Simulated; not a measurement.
# 1T-SnS2 bilayer (AA) in a perpendicular field, part 3 of 3

What dipole does a perpendicular field induce in the 1T-SnS2 bilayer (AA), and does the gap follow? A positive field points along +c.

Plane-wave DFT, PBE-D3(BJ), built-in PAW.

So far, gap along the path (eV): step 3 (single point, field 0, start network) 1.52; step 6 (field 0.1 V/Å) 1.49; step 7 (field -0.1 V/Å) 1.49; step 8 (field 0.2 V/Å) 1.43; step 9 (field -0.2 V/Å) 1.43.

**10. Atoms held, field 0.3 V/Å**

Input file input.yaml:

```yaml
crystal:
  lattice:
    - [3.6672631248, 0.0, 0.0]
    - [-1.8336315624, 3.1759430284, 0.0]
    - [0.0, 0.0, 26.7779169991]
  atoms:
    - { symbol: S, position: [0.6666666667, 0.3333333333, 0.3360978376] }
    - { symbol: Sn, position: [0.0, 0.0, 0.39145978] }
    - { symbol: S, position: [0.3333333333, 0.6666666667, 0.4467328466] }
    - { symbol: S, position: [0.6666666667, 0.3333333333, 0.5532671534] }
    - { symbol: Sn, position: [0.0, 0.0, 0.60854022] }
    - { symbol: S, position: [0.3333333333, 0.6666666667, 0.6639021624] }
kpoints:
  mp_grid: { grid: [18, 18, 1] }
  band_path:
    path: [[0, 0, 0], [0.5, 0, 0], [0.33333333, 0.33333333, 0], [0, 0, 0]]
    npoints: 16
hamiltonian:
  xc: pbe
  dispersion: d3bj
scf:
  occupations: { method: fermi_dirac, width: 0.02585 }
  convergence: { dr2_threshold: 1.0e-10 }
efield:
  axis: 3
  dipole_correction: true
  ramp_position: 0.9506
  ramp_width: 0.0987
  amplitude: 0.3
output:
  write_potential: true
  write_density: true
  volumetric_format: npy
```

The run is started by

```bash
> dft run input.yaml --threads 4 --pin off --max-ram 8192MiB --backend cpu --events-out ev --progress --plain --runs-dir out
```

Numbers of over 12 decimals in the logs are rounded to 6 here.

The log of the run:

```text
[...]
Crystal: 6 atoms, lattice volume = 311.883 Å³
Basis set: ecut = 420 eV, 6053 PW (Γ)
Bands: 32, of which v1, the nominal top of the filled ones, is band 26 counted from 1 (25 counted from 0)
Symmetry: 6 space group operations
k-points: 37 of 324 (time reversal used)
[...]
k-point 0: bands = [... 22 lower, -1.3004, -1.3004, -1.0316, -1.0316, 1.1369, 1.8395, 2.6514, 2.9130, ... 2 higher]
  k-point 1: bands = [... 22 lower, -1.3051, -1.2652, -1.1550, -0.9903, 1.3228, 1.9152, 2.8457, 3.1100, ... 2 higher]
  k-point 2: bands = [... 22 lower, -1.5467, -1.2257, -1.2193, -0.9439, 1.6535, 2.0210, 3.2504, 3.5244, ... 2 higher]
  k-point 36: bands = [... 22 lower, -2.0547, -2.0402, -1.4304, -1.3788, 1.2691, 1.8871, 4.6777, 4.7338, ... 2 higher]
[key lines of the parts left out:]
SCF converged after 14 iterations
Free energy (F): -15660.586081 eV
Fermi energy:    -0.240187 eV
Dipole field:    D = 0.109164 V/Å  (p = 0.188152 e·Å, saw-weighted, corrected)
```

Wall time 21 s (4 threads of Arm Neoverse V1, shared host); peak memory 0.78 GiB; 83 s of CPU time.

The dipole is 0.188 e·Å, and the gap 1.360 eV.

**11. Atoms held, field -0.3 V/Å**

Changes to input.yaml since step 10:

```diff
@@ -28,3 +28,3 @@
   ramp_width: 0.0987
-  amplitude: 0.3
+  amplitude: -0.3
 output:
```

The log of the run:

```text
[...]
Crystal: 6 atoms, lattice volume = 311.883 Å³
Basis set: ecut = 420 eV, 6053 PW (Γ)
Bands: 32, of which v1, the nominal top of the filled ones, is band 26 counted from 1 (25 counted from 0)
Symmetry: 6 space group operations
k-points: 37 of 324 (time reversal used)
[...]
k-point 0: bands = [... 22 lower, -1.3010, -1.3010, -1.0321, -1.0321, 1.1364, 1.8390, 2.6509, 2.9125, ... 2 higher]
  k-point 1: bands = [... 22 lower, -1.3056, -1.2657, -1.1555, -0.9908, 1.3223, 1.9147, 2.8452, 3.1095, ... 2 higher]
  k-point 2: bands = [... 22 lower, -1.5472, -1.2262, -1.2198, -0.9444, 1.6530, 2.0205, 3.2499, 3.5239, ... 2 higher]
  k-point 36: bands = [... 22 lower, -2.0552, -2.0407, -1.4309, -1.3793, 1.2686, 1.8866, 4.6772, 4.7333, ... 2 higher]
[key lines of the parts left out:]
SCF converged after 14 iterations
Free energy (F): -15660.586081 eV
Fermi energy:    -0.240697 eV
Dipole field:    D = -0.109164 V/Å  (p = -0.188153 e·Å, saw-weighted, corrected)
```

It took 21 s on 4 threads; peak memory 0.78 GiB; 84 s of CPU time.

The dipole is -0.188 e·Å, and the gap 1.360 eV.

**12. Single point, field 0.4 V/Å**

Changes to input.yaml since step 11:

```diff
@@ -26,5 +26,5 @@
   dipole_correction: true
-  ramp_position: 0.9506
-  ramp_width: 0.0987
-  amplitude: -0.3
+  ramp_position: 0.916
+  ramp_width: 0.168
+  amplitude: 0.4
 output:
```

The log of the run:

```text
[...]
Crystal: 6 atoms, lattice volume = 311.883 Å³
Basis set: ecut = 420 eV, 6053 PW (Γ)
Bands: 32, of which v1, the nominal top of the filled ones, is band 26 counted from 1 (25 counted from 0)
Symmetry: 6 space group operations
k-points: 37 of 324 (time reversal used)
[...]
k-point 0: bands = [... 22 lower, -1.3288, -1.3288, -0.9904, -0.9904, 1.1143, 1.8552, 2.6071, 2.9531, ... 2 higher]
  k-point 1: bands = [... 22 lower, -1.3063, -1.2982, -1.1168, -0.9499, 1.2966, 1.9346, 2.8010, 3.1502, ... 2 higher]
  k-point 2: bands = [... 22 lower, -1.5063, -1.2684, -1.2110, -0.9047, 1.6160, 2.0519, 3.2048, 3.5641, ... 2 higher]
  k-point 36: bands = [... 22 lower, -2.0806, -2.0598, -1.4201, -1.3530, 1.2452, 1.9055, 4.6488, 4.7214, ... 2 higher]
[key lines of the parts left out:]
SCF converged after 13 iterations
Free energy (F): -15660.608037 eV
Fermi energy:    -0.240916 eV
Dipole field:    D = 0.145628 V/Å  (p = 0.251000 e·Å, saw-weighted, corrected)
```

Run time: 21 s. Hardware: 4 threads; peak memory 0.78 GiB; 84 s of CPU time.

The dipole is 0.251 e·Å, and the gap 1.283 eV.

**13. Atoms held, field -0.4 V/Å**

Changes to input.yaml since step 12:

```diff
@@ -28,3 +28,3 @@
   ramp_width: 0.168
-  amplitude: 0.4
+  amplitude: -0.4
 output:
```

The log of the run:

```text
[...]
Crystal: 6 atoms, lattice volume = 311.883 Å³
Basis set: ecut = 420 eV, 6053 PW (Γ)
Bands: 32, of which v1, the nominal top of the filled ones, is band 26 counted from 1 (25 counted from 0)
Symmetry: 6 space group operations
k-points: 37 of 324 (time reversal used)
[...]
k-point 0: bands = [... 22 lower, -1.3288, -1.3288, -0.9904, -0.9904, 1.1143, 1.8552, 2.6071, 2.9531, ... 2 higher]
  k-point 1: bands = [... 22 lower, -1.3063, -1.2982, -1.1168, -0.9499, 1.2966, 1.9346, 2.8010, 3.1502, ... 2 higher]
  k-point 2: bands = [... 22 lower, -1.5063, -1.2684, -1.2110, -0.9047, 1.6160, 2.0519, 3.2048, 3.5641, ... 2 higher]
  k-point 36: bands = [... 22 lower, -2.0806, -2.0598, -1.4201, -1.3530, 1.2452, 1.9055, 4.6488, 4.7214, ... 2 higher]
[key lines of the parts left out:]
SCF converged after 13 iterations
Free energy (F): -15660.608037 eV
Fermi energy:    -0.240916 eV
Dipole field:    D = -0.145628 V/Å  (p = -0.251001 e·Å, saw-weighted, corrected)
```

The job ended after 21 s (4 threads; peak memory 0.78 GiB; 83 s of CPU time).

The dipole is -0.251 e·Å, and the gap 1.283 eV.

**14. Response, atoms held**

This step: plane-wave DFT, PBE-D3(BJ), built-in PAW; response to a field along the normal, atoms held.

The dipoles give the slope, and the difference of two potentials shows where the field is screened.

Numbers from this step:

```yaml
equivalent_conductor_thickness_p_eps_0ae: 9.738 Å
distance_between_the_outer_atoms: 8.778 Å
```

The dipole of the cell by applied field:

```csv
applied field (V/Å),dipole of the cell (e·Å)
-0.400,-0.251
-0.300,-0.188
-0.200,-0.125
-0.100,-0.0627
-0.050,-0.0313
0.000,-6.6e-7
0.050,0.0313
0.100,0.0627
0.200,0.125
0.300,0.188
0.400,0.251
```

Local field over the applied field, running mean. From the potentials at -0.05 and 0.05 V/Å; running mean over 2.8 Å. The local field over applied field by z:

```
z (Å)  local field over applied field
    5                           0.997
    6                           0.970
    7                           0.819
    8                           0.512
    9                           0.215
   10                          0.0747
   11                          0.0703
   12                           0.153
   13                           0.240
   14                           0.227
   15                           0.130
   16                          0.0614
   17                          0.0922
   18                           0.269
   19                           0.586
   20                           0.870
   21                           0.981
   22                           0.998
```

Electrons, planar mean, per unit field. The induced electron density by z:

```csv
z (Å),induced electron density (e/Å³ per V/Å)
4.5,2.8e-6
5.0,9.9e-6
5.5,3.3e-5
6.0,1.1e-4
6.5,3.3e-4
7.0,8.9e-4
7.5,0.00214
8.0,0.00351
8.5,0.00245
9.0,0.00112
9.5,2.1e-4
10.0,-9.1e-4
10.5,-1.7e-5
11.0,9.7e-4
11.5,-1.8e-4
12.0,-9.5e-4
12.5,-0.00163
13.0,-0.00148
13.5,4.8e-4
14.0,0.00186
14.5,0.00120
15.0,8.4e-4
15.5,-5.8e-4
16.0,-5.8e-4
16.5,4.4e-4
17.0,7.4e-4
17.5,-8.7e-4
18.0,-0.00138
18.5,-0.00328
19.0,-0.00303
19.5,-0.00149
20.0,-5.8e-4
20.5,-2.0e-4
21.0,-6.5e-5
21.5,-2.0e-5
22.0,-5.6e-6
22.5,-1.6e-6
```

The smaller of the gaps on the path and on the k-mesh, counted as 0 under 0.03 eV. The gap by applied field:

```
applied field (V/Å)  gap (eV)
             -0.400      1.28
             -0.300      1.36
             -0.200      1.43
             -0.100      1.49
             -0.050      1.51
              0.000      1.52
              0.050      1.51
              0.100      1.49
              0.200      1.43
              0.300      1.36
              0.400      1.28
```

By hand: between -0.05 and 0.05 V/Å the dipole changes by 0.06267 e·Å, a slope of 0.6267 e·Å²/V. A perfect conductor of thickness t has p = ε₀AEt, so t = 180.95 × 0.6267 / 11.647 = 9.74 Å (e/ε₀ = 180.95 V·Å, A in Å²).

The induced dipole is that of a conductor 9.74 Å thick.

**15. Summary of results**

```json
{
 "gap without field": "1.52 eV",
 "ionisation energy, upper face": "6.74 eV",
 "electron affinity, upper face": "5.22 eV",
 "equivalent conductor thickness, atoms held": "9.74 Å"
}
```

What this shows: The induced dipole equals that of a perfect conductor 9.74 Å thick, while the outer atoms lie 8.78 Å apart; an out-of-plane ε follows only once a thickness t is chosen, by 1 − 1/ε = 9.74 Å / t. The gap goes from 1.52 eV to 1.28 eV at -0.4 V/Å. With the field reversed the gap is 1.28 eV at 0.4 V/Å. Semilocal functionals give gaps that are too small, and excitons are not included. Spin-orbit coupling is left out, which matters for the bands of elements this heavy.

[Logs are printed without paths, hosts, clocks, repeated set-up lines and the standing remarks that a program may print on its own settings, such as how far it seeks lower states.]

[Hosts, paths, dates, database ids (printed as entryN), source tags and the programs' standing remarks are cut or masked in the printed files.]

[Maps of the electrostatic potential energy from the program leave out the sawtooth potential of an applied field or a dipole correction, so their vacuum need not be flat; planar profiles and work functions include it.]
